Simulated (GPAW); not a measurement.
Planning a run of GPAW 26.7.0 on K3LiCl4 (ordered alloy, started on the rocksalt lattice) (Pm-3m). The input:

The structure was built from a prototype and need not be the compound's stable phase.

```python
import json
import numpy as np
from gpaw.mpi import world
from gpaw.response.g0w0 import G0W0

gw = G0W0('full.gpw',
    filename='gw',
    kpts=[0],
    bands=(26, 30),
    ecut=60,
    nbands=249,
    integrate_gamma='WS',
    ppa=True)
gw.calculate()
res = {mode: {k: v for k, v in r.items() if k != 'sigma_eskwn'}
       for mode, r in gw.all_results.items()}

if world.rank == 0:
    with open('result.json', 'w') as f:
        json.dump(res, f, default=lambda x: x.tolist())
```

```sh
mpirun -n 4 gpaw python run.py
```

The stored states that it reads are on a 2×2×2 mesh. Symmetry: Pm-3m, No. 221, cubic system. Conventional cell: a = 6.182 Å, b = 6.182 Å, c = 6.182 Å, α = 90.00°, β = 90.00°, γ = 90.00°. Nearest to Li lie 6 Cl at 3.09 Å. Nearest to Cl lie 6 K at 3.09 Å. K has 6 Cl at 3.09 Å nearest. Nearest to Cl lie 4 K at 3.09 Å and 2 Li at 3.09 Å. Farther neighbours and most contacts between anions are not listed.

Estimate wall time and host memory on 4 MPI ranks of Arm Neoverse V1, shared host.

It took 48 s; on shared hardware allow 24 s to 96 s. Peak host memory was 2.0 GiB.

The screening grows as filled bands × empty bands × pairs of k points, times the square of the screening basis for the matrix.

[Paths, hosts, dates, memory and timing lines, banners, echoed tables and standing remarks are left out of the program output.]

[Logs are printed without paths, hosts, clocks, repeated set-up lines and the standing remarks that a program may print on its own settings, such as how far it seeks lower states.]

[Runs of the session that timed out or met a known fault of the program may be left out.]

[Hosts, paths, dates, database ids (printed as entryN), source tags and the programs' standing remarks are cut or masked in the printed files.]
